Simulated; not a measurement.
# From PBE to G0W0: ZrS2/ZrSe2 (heterobilayer)

Aim: the quasiparticle gap of ZrS2/ZrSe2 (heterobilayer), starting from PBE.

Main program and level: unnamed code; PBE, then G0W0 on it, plane waves, PAW.

### Step 1. Set-up

The cell holds 6 atoms: 2 Zr, 2 S and 2 Se. Its edges and angles: a = 3.701 Å, b = 3.701 Å, c = 41.300 Å, α = 90.0°, β = 90.0°, γ = 120.0°. Regions: layer 1 (ZrS2), 3 atoms (1 Zr and 2 S); layer 2 (ZrSe2), 3 atoms (1 Zr and 2 Se). Vacuum lies along c.

Coordinates:

```cif
data_structure
_symmetry_space_group_name_H-M 'P 1'
_symmetry_Int_Tables_number 1
_cell_length_a 3.7013
_cell_length_b 3.7013
_cell_length_c 41.3000
_cell_angle_alpha 90.000
_cell_angle_beta 90.000
_cell_angle_gamma 120.000
_cell_volume 490.01
loop_
_atom_site_label
_atom_site_type_symbol
_atom_site_fract_x
_atom_site_fract_y
_atom_site_fract_z
_atom_site_occupancy
Zr1 Zr 0.00000 0.00000 0.42524 1
S2 S 0.33333 0.66667 0.45989 1
S3 S 0.66667 0.33333 0.39057 1
Zr4 Zr 0.33333 0.66667 0.57033 1
Se5 Se 0.00000 0.00000 0.60943 1
Se6 Se 0.66667 0.33333 0.53131 1
```

The structure was relaxed with PBE-D3(BJ). The runs that relaxed it are not among those shown. The Coulomb interaction is cut off across the vacuum.

### Step 2. The PBE band structure

Levels along a band path, at the cheap level, show where the edges lie and whether the meshes to come will hold them.

This step: DFT, PBE, plane waves, PAW; PAW set soft_1.

File input.yaml:

```yaml
crystal:
  lattice:
    - [3.7013494777, 0.0, 0.0]
    - [-1.8506747389, 3.205462676, 0.0]
    - [0.0, 0.0, 41.3]
  atoms:
    - { symbol: Zr, position: [0.0, 0.0, 0.4252441365] }
    - { symbol: S, position: [0.3333333333, 0.6666666667, 0.4598859232] }
    - { symbol: S, position: [0.6666666667, 0.3333333333, 0.3905660921] }
    - { symbol: Zr, position: [0.3333333333, 0.6666666667, 0.570327652] }
    - { symbol: Se, position: [0.0, 0.0, 0.6094339079] }
    - { symbol: Se, position: [0.6666666667, 0.3333333333, 0.5313117805] }
  periodic: [true, true, false]
kpoints:
  mp_grid: { grid: [6, 6, 1] }
  band_path:
    path:
      - [0, 0, 0]
      - [0.5, 0, 0]
      - [0.3333333333333, 0.3333333333333, 0]
      - [0, 0, 0]
    npoints: 10
hamiltonian:
  xc: pbe
  pseudopotentials: { kind: paw, paw: { folder: soft_1 } }
scf:
  occupations: { method: fermi_dirac, width: 0.02 }
  n_extra_bands: 6
output:
  eigenvalues: true
  write_density: true
  write_potential: true
  elf: true
  volumetric_format: npy
```

Started as:

```
$ dft run input.yaml --threads 8 --pin off --max-ram 17510MiB --backend cpu --events-out ev --progress --plain --runs-dir out
```

Numbers of over 12 decimals in the logs are rounded to 6 here.

The log of the run:

```text
scf.n_extra_bands = 6 over 34 filled bands (N_el = 68.0): the run solves 40 bands
Engine: dft, aarch64-unknown-linux-gnu
Pseudopotentials: kind: paw
Pseudopotential: Zr, paw, valence charge 12, recommended cutoff 420 eV (normal), soft_1/Zr.paw
Pseudopotential: S, paw, valence charge 6, recommended cutoff 420 eV (normal), soft_1/S.paw
Pseudopotential: Se, paw, valence charge 16, recommended cutoff 420 eV (normal), soft_1/Se.paw
Functional definition: PBE
  parameter kappa = 0.804
  parameter beta = 0.066725
  exchange = pbe_x(kappa = kappa, mu = beta*pi^2/3)
  correlation = pbe_c(beta = beta)
Crystal: 6 atoms, lattice volume = 490.005 Å³
Basis set: ecut = 420 eV, 9631 PW (Γ)
Bands: 40, of which v1, the nominal top of the filled ones, is band 34 counted from 1 (33 counted from 0)
Symmetry: 6 space group operations
Space group: P3m1 (ITA 156), of the structure as read, at distance tolerance 7.9e-5 Å
k-points: 7 of 36 (time reversal used)
Non-local potential: Zr, projectors of the file, l = 0: 3, l = 1: 2, l = 2: 2, l = 3: 1
Non-local potential: S, projectors of the file, l = 0: 2, l = 1: 2, l = 2: 1
Non-local potential: Se, projectors of the file, l = 0: 2, l = 1: 2, l = 2: 3, l = 3: 1
PAW form: soft (Blöchl's): semilocal exchange-correlation on the pseudo side does not see the compensation charge
PAW one-centre angular grid: Zr, 590 points (default); XC on 64 Gauss nodes
PAW one-centre angular grid: S, 110 points (default); XC on 64 Gauss nodes
PAW one-centre angular grid: Se, 590 points (default); XC on 64 Gauss nodes
Initial wavefunctions: pseudopotential atomic-orbital guess
Functional: x = pbe(κ = 0.804, μ = 0.219515), c = pbe(β = 0.066725)
SCF iter   1: F=—  HF=-21119.936137 eV  |F-HF|=—  |Δ(HF+E_count)|=         —  Δρ=2.41e-2  dr2=4.51e0  ethr=3.10e-3  ⟨swp⟩=12.1  Hψ=1622  notcnv=0
preconditioner: auto → Resta (q_TF=auto, 1.963 Å⁻¹)  ε∞=2.5  [insulator: Δε(μ)=0.728 eV  Ē_g=7.723 eV  σ=0.020 eV  W_gap=1.00  n_scr=30 (ndim 8)  ℏωp=9.5 eV  f_vac=0.691  D(μ)=0.00/eV (n_scr^D=0)  ε∞_Penn≈2.5  vacuum switching on, ρ_ref=4.3e-3 e/Å³]
SCF iter   2: F=—  HF=-21118.748250 eV  |F-HF|=—  |Δ(HF+E_count)|=    1.19e0  Δρ=9.76e-3  dr2=6.87e-1  ethr=3.10e-3  ⟨swp⟩=4.1  Hψ=583  notcnv=0  defer=10
preconditioner: auto → LDOS  [insulator: Δε(μ)=0.164 eV  Ē_g=6.981 eV  σ=0.020 eV  W_gap=0.96  n_scr=30 (ndim 8)  ℏωp=9.5 eV  f_vac=0.691  D(μ)=0.31/eV (n_scr^D=4)  ε∞_Penn≈2.8  β→1.0]
SCF iter   3: F=—  HF=-21118.810931 eV  |F-HF|=—  |Δ(HF+E_count)|=   6.27e-2  Δρ=6.20e-3  dr2=8.23e-1  ethr=1.01e-3  ⟨swp⟩=5.3  Hψ=752  notcnv=0  defer=10
SCF iter   4: F=—  HF=-21118.656748 eV  |F-HF|=—  |Δ(HF+E_count)|=   1.54e-1  Δρ=1.93e-3  dr2=4.51e-2  ethr=1.01e-3  ⟨swp⟩=3.9  Hψ=520  notcnv=0  defer=9
SCF iter   5: F=—  HF=-21118.652474 eV  |F-HF|=—  |Δ(HF+E_count)|=   4.27e-3  Δρ=7.28e-4  dr2=1.10e-2  ethr=6.63e-5  ⟨swp⟩=4.1  Hψ=550  notcnv=0  defer=8
SCF iter   6: F=—  HF=-21118.651072 eV  |F-HF|=—  |Δ(HF+E_count)|=   1.40e-3  Δρ=1.74e-4  dr2=4.53e-4  ethr=1.62e-5  ⟨swp⟩=3.1  Hψ=513  notcnv=0  defer=8
SCF iter   7: F=—  HF=-21118.651086 eV  |F-HF|=—  |Δ(HF+E_count)|=   1.38e-5  Δρ=8.97e-5  dr2=1.19e-4  ethr=6.67e-7  ⟨swp⟩=3.1  Hψ=493  notcnv=0  defer=8
SCF iter   8: F=—  HF=-21118.651113 eV  |F-HF|=—  |Δ(HF+E_count)|=   2.68e-5  Δρ=5.46e-5  dr2=1.52e-4  ethr=1.75e-7  ⟨swp⟩=3.1  Hψ=460  notcnv=0  defer=8
SCF iter   9: F=—  HF=-21118.651100 eV  |F-HF|=—  |Δ(HF+E_count)|=   1.32e-5  Δρ=1.63e-5  dr2=2.42e-5  ethr=1.75e-7  ⟨swp⟩=2.1  Hψ=350  notcnv=0  defer=8
SCF iter  10: F=—  HF=-21118.651261 eV  |F-HF|=—  |Δ(HF+E_count)|=   1.62e-4  Δρ=9.41e-6  dr2=6.93e-6  ethr=3.56e-8  ⟨swp⟩=2.3  Hψ=360  notcnv=0  defer=8
SCF iter  11: F=—  HF=-21118.651260 eV  |F-HF|=—  |Δ(HF+E_count)|=   8.15e-7  Δρ=5.24e-6  dr2=6.01e-7  ethr=1.02e-8  ⟨swp⟩=2.7  Hψ=377  notcnv=0  defer=8
SCF iter  12: F=-21118.651260 eV  HF=-21118.651260 eV  |F-HF|=3.02e-8  |Δ(HF+E_count)|=   6.36e-8  Δρ=2.24e-6  dr2=5.50e-8  ethr=1.47e-10  ⟨swp⟩=11.9  Hψ=1295  notcnv=0
SCF 1 converged in 12 iterations: F = -21118.651260 eV  dr2 = 5.50e-8
  greatest PAW one-centre occupation: 1.000 electrons in one spin orbital (limit 2), on the Se atom at site 5 (counted from 0), in its partial waves of l = 2
NSCF: frozen V_eff on 31 k-points
WARN: The output density's exchange-correlation potential varies sharply where the density is thin. Do not read a vacuum level from v_tot or v_xc, or from such a field of the output density. On a cell that repeats whose density bears no net charge and no dipole along the vacuum's axis use v_es (v_loc + v_h of the components); under efield.dipole_correction with no amplitude use v_es + v_field, which holds any externa [...]
SCF converged after 12 iterations
Free energy (F): -21118.651260 eV
Harris-Foulkes:  -21118.651260 eV  (|F-HF|=3.02e-8)
Internal energy: -21118.650995 eV  (E = F + TS)
E sigma→0 (E₀):  -21118.651128 eV
Entropy (-TS):   -0.000266 eV (-0.044 meV/atom)
Fermi energy:    -5.344090 eV
--- Per-component energies (eV) ---
  E_band       = -2008.600443
  E_kinetic    = 1064.897756
  E_local      = -243910.338946  (includes V_loc(G=0)·N_el)
  E_nonlocal   = -494.733134
  E_hartree    = 121314.045093
  E_xc         = -659.476025
  E_vxc        = -714.206060  (∫ρ·V_xc dr)
  E_paw        = -11403.571639  (= ΣΔE_a)
  E_vpaw       = -582.346748  (= ΣTr[D̂ρ^β])
  E_aug_tail   = -0.000797  (compensation charges beyond the density's cutoff)
  E_ewald      = 112970.526698
  E_smearing   = -0.000266  (= −TS)
  E_closure    = 0.000000  (closes the sum)
  Σ components = -21118.651260   (vs F -21118.651260, Δ=0.00e0)
--- Band table (eV; the first three rows and the last of 7) ---
  k-point 0: bands = [... 30 lower, -6.4963, -6.4104, -5.4361, -5.4361, -4.7768, -4.7768, -4.3790, -4.3790, ... 2 higher]
  k-point 1: bands = [... 30 lower, -7.0483, -6.8325, -6.2145, -6.1473, -4.7309, -4.4960, -4.0645, -3.5932, ... 2 higher]
  k-point 2: bands = [... 30 lower, -7.4439, -7.1619, -6.8004, -6.5335, -5.0613, -5.0088, -3.3517, -3.0390, ... 2 higher]
  k-point 6: bands = [... 30 lower, -7.9523, -7.7724, -7.7704, -7.4762, -4.1318, -3.4877, -3.3049, -3.2702, ... 2 higher]
```

Run time: 7 s. Hardware: 8 threads of Arm Neoverse V1, shared host; peak memory 1.4 GiB; 53 s of CPU time.

Reading the cycles: dr2 is the Hartree energy of the density residual (eV), the measure of convergence; HF is the Harris–Foulkes estimate of the energy, which meets the free energy F at convergence.

Numbers from this step:

| Quantity | Value |
| --- | --- |
| filled bands | 34 |
| gap | 0.1950 eV |
| valence top at | Γ |
| conduction bottom at | M |
| least direct gap | 0.6593 eV |
| cell height | 41.3 Å |
| thickness between outer atoms | 9.039 Å |
| ionisation potential (top face) | 5.397 eV |
| electron affinity (top face) | 5.202 eV |

The gap is indirect, with the least direct gap 0.46 eV higher.

Electronic bands along the path, in eV, zero at the top of the highest nominally filled band:

| point | band 31 | band 32 | band 33 | band 34 | band 35 | band 36 | band 37 | band 38 |
| --- | --- | --- | --- | --- | --- | --- | --- | --- |
| Γ | -1.06 | -0.97 | 0.00 | 0.00 | 0.66 | 0.66 | 1.06 | 1.06 |
| halfway | -1.89 | -1.39 | -1.00 | -0.99 | 0.55 | 0.66 | 1.80 | 2.19 |
| M | -2.06 | -1.99 | -1.64 | -1.07 | 0.20 | 0.23 | 2.30 | 2.55 |
| halfway | -2.58 | -2.23 | -2.03 | -1.75 | 0.86 | 1.08 | 2.25 | 2.29 |
| K | -2.52 | -2.34 | -2.33 | -2.04 | 1.30 | 1.95 | 2.13 | 2.17 |
| halfway | -2.19 | -1.91 | -1.38 | -1.02 | 1.11 | 1.25 | 1.41 | 1.69 |
| Γ | -1.06 | -0.97 | 0.00 | 0.00 | 0.66 | 0.66 | 1.06 | 1.06 |

ELF in the ca plane at fractional y = 0.000, with atoms of Zr and Se within 0.2 Å of it. It is the smooth field of the valence electrons, not physical close to the nuclei.

Ten even steps from '0' (0.00) to '9' (0.79), each cell a mean:
```
00000000000000000000018868810000000000113688
00000000000000000023214898412210001233211489
00000000000000001357752332257641014677521148
00000000000000013589985212589862027999621113
00000000000000014789997424799972038999632111
00000000000000013689997323799972038999632112
00000000000000002468873212378851026888521126
00000000000000000134423675324420002455311369
00000000000000000011117989711100000111112589
00000000000000000000029727820000000000013688
```
Columns run along c (16.0 Å, from fractional 0.21 to 0.60 of the cell), rows up along a (3.7 Å). Atoms in or near the plane, at fractional coordinates: Zr at (0.43, 0.00).

Valence density in the ca plane at fractional y = 0.000, with atoms of Zr and Se within 0.2 Å of it. It is the smooth field of the valence electrons, not physical close to the nuclei.

Ten steps, logarithmic in the rise over the least value, from '0' (0.0 e/Å³) to '9' (4.1 e/Å³), each cell a mean:
```
00000000000000000011248999842110000111222357
00000000000000000012336888643211011222222346
00000000000000000123344555443321112333333344
00000000000000000134444333444432123444444433
00000000000000000234544333445432123455544433
00000000000000000234444333444432123455444433
00000000000000000123444444444321112344433344
00000000000000000112335676533211011233323345
00000000000000000011247999742110001122222356
00000000000000000011248999842110000111122357
```
Columns run along c (16.0 Å, from fractional 0.21 to 0.60 of the cell), rows up along a (3.7 Å). Atoms in or near the plane, at fractional coordinates: Zr at (0.43, 0.00).

### Step 3. The quasiparticle correction

Now the one-shot GW correction: screening in the RPA, then the self-energy of the levels asked for. This step takes PAW set soft_1 files.

This step: G0W0 on PBE, plane waves, PAW; PAW set soft_1.

input.yaml, the sections that differ from step 2:

```yaml
kpoints:
  mp_grid: { grid: [6, 6, 1] }
scf:
  occupations: { method: fixed }
  convergence: { dr2_threshold: 1.0e-10 }
gw:
  n_empty_bands: 722
  ecut_chi: 75.0
  qp_bands: [v2, c2]
  qp_kpoints: band_edges
  screening: { model: contour_deformation }
# crystal, hamiltonian: as in step 2
# output: removed
```

The log of the run:

```text
[...]
Crystal: 6 atoms, lattice volume = 490.005 Å³
Basis set: ecut = 420 eV, 9631 PW (Γ)
Bands: 41, of which v1, the nominal top of the filled ones, is band 34 counted from 1 (33 counted from 0)
Symmetry: 6 space group operations
[...]
k-points: 7 of 36 (time reversal used)
[...]
SCF iter   1: F=—  HF=-21119.931855 eV  |F-HF|=—  |Δ(HF+E_count)|=         —  Δρ=2.40e-2  dr2=4.48e0  ethr=3.10e-3  ⟨swp⟩=6.9  Hψ=1274  notcnv=0  defer=30
[...]
SCF iter  15: F=-21118.651215 eV  HF=-21118.651215 eV  |F-HF|=2.58e-10  |Δ(HF+E_count)|=  1.13e-10  Δρ=7.71e-8  dr2=4.61e-11  ethr=1.00e-12  ⟨swp⟩=21.4  Hψ=1519  notcnv=0
SCF 1 converged in 15 iterations: F = -21118.651215 eV  dr2 = 4.61e-11
[...]
NSCF: frozen V_eff on 7 k-points
G₀W₀ screening: q 1/7
[... further progress lines ...]
SCF converged after 15 iterations
Free energy (F): -21118.651215 eV
[...]
Internal energy: -21118.651215 eV  (E = F + TS)
E sigma→0 (E₀):  -21118.651215 eV
Fermi energy:    -5.434580 eV
[...]
--- Band table (eV; the first three rows and the last of 7) ---
  k-point 0: bands = [... 30 lower, -6.4974, -6.4099, -5.4346, -5.4346, -4.7780, -4.7780, -4.3783, -4.3783, ... 3 higher]
  k-point 1: bands = [... 30 lower, -7.0494, -6.8328, -6.2137, -6.1460, -4.7321, -4.4952, -4.0658, -3.5923, ... 3 higher]
  k-point 2: bands = [... 30 lower, -7.4449, -7.1626, -6.7995, -6.5321, -5.0618, -5.0086, -3.3529, -3.0400, ... 3 higher]
  k-point 6: bands = [... 30 lower, -7.9532, -7.7713, -7.7696, -7.4753, -4.1330, -3.4872, -3.3058, -3.2713, ... 3 higher]
--- G₀W₀: contour deformation, 8 samples at zero and on the imaginary axis and 2 off it, 36 q-points, 722 empty bands' worth ---
  eigenvalues of the whole cell's RPA ε∞ on this k-mesh (on a slab, of 1 + 4πα/V) = 1.2370, 6.7198, 6.7198; static W/v taken at q = 0 is 0.319375
  gw.qp_kpoints: band_edges: 4 of 7 stored k-points solved, in 1 pass; an edge of the gap read off the rows below is read off those points alone
    valence top: of the k-points left out ik 4 came nearest to being solved in a further pass, in band 34 (counted from 1, as in the quasiparticle table): it holds the edge there only if its correction is more favourable than any solved in that band by at least 0.998 eV; those differ by 0.116 eV
    conduction bottom: of the k-points left out ik 5 came nearest to being solved in a further pass, in band 35 (counted from 1, as in the quasiparticle table): it holds the edge there only if its correction is more favourable than any solved in that band by at least 0.723 eV; those differ by 0.234 eV
    ik  band        ε_KS         Σx   Σc(E_QP)       V_xc       Z   E_QP_lin       E_QP  E_QP is
     0    33     -5.4346   -17.4793     1.4086   -15.7812  0.7101    -5.7282    -5.7240  root
     0    34     -5.4346   -17.4793     1.4086   -15.7812  0.7101    -5.7282    -5.7240  root
     0    35     -4.7780   -10.3474    -4.8896   -15.8807  0.6986    -4.1028    -4.1343  root
     0    36     -4.7780   -10.3474    -4.8896   -15.8807  0.6986    -4.1028    -4.1343  root
     1    33     -6.2137   -17.1555     1.8125   -15.0046  0.6981    -6.5586    -6.5520  root
     1    34     -6.1460   -16.8066     1.2191   -15.3214  0.7010    -6.4160    -6.4121  root
     1    35     -4.7321   -10.2238    -4.6213   -15.4311  0.6987    -4.1212    -4.1461  root
     1    36     -4.4952   -10.3908    -4.5594   -15.4276  0.6940    -4.0028    -4.0178  root
     2    33     -6.7995   -17.3001     2.0900   -14.8524  0.6838    -7.1649    -7.1571  root
     2    34     -6.5321   -17.2070     1.7413   -15.1197  0.6956    -6.8854    -6.8780  root
     2    35     -5.0618    -9.9327    -4.2840   -14.7113  0.7033    -4.5515    -4.5672  root
     2    36     -5.0086   -10.1483    -4.2265   -14.8376  0.7015    -4.5326    -4.5457  root
     3    33     -7.0781   -17.2251     2.2255   -14.5970  0.6822    -7.4921    -7.4807  root
     3    34     -6.5067   -17.4552     1.9516   -15.1220  0.6971    -6.8973    -6.8883  root
     3    35     -5.2403   -10.2336    -3.9904   -14.6337  0.7043    -4.8215    -4.8306  root
     3    36     -5.2042   -10.1163    -4.1702   -14.8055  0.7026    -4.6683    -4.6853  root
```

Run time: 14 min. Hardware: 8 threads; peak memory 14 GiB; 1.7 h of CPU time.

This step gave:

```
bands summed                                 : 756
plane waves in the screening matrix          : 761
q-points in the mesh                         : 36
G0W0 gap on the mesh                         : 0.8935 eV
k of the valence top                         : 0, 0, 0
k of the conduction bottom                   : 0, -0.5, 0
starting gap on the mesh                     : 0.1943 eV
Z at the valence top                         : 0.7101
Z at the conduction bottom                   : 0.7043
least direct G0W0 gap on the computed points : 1.590 eV
```

The gap on the mesh goes from 0.19 eV to 0.89 eV, a correction of +0.70 eV. Between the two edge states, bare exchange in place of the xc potential would open the gap by 6.10 eV, and correlation takes back 5.40 eV.

[end of part 1 of 2]

[Paths, hosts, dates, memory and timing lines, banners, echoed tables and standing remarks are left out of the program output.]

[Logs are printed without paths, hosts, clocks, repeated set-up lines and the standing remarks that a program may print on its own settings, such as how far it seeks lower states.]

[Runs of the session that timed out or met a known fault of the program may be left out.]

[Cells called generated may have been cut or substituted from an entry of the Crystallography Open Database or the Materials Project.]

[Hosts, paths, dates, database ids (printed as entryN), source tags and the programs' standing remarks are cut or masked in the printed files.]
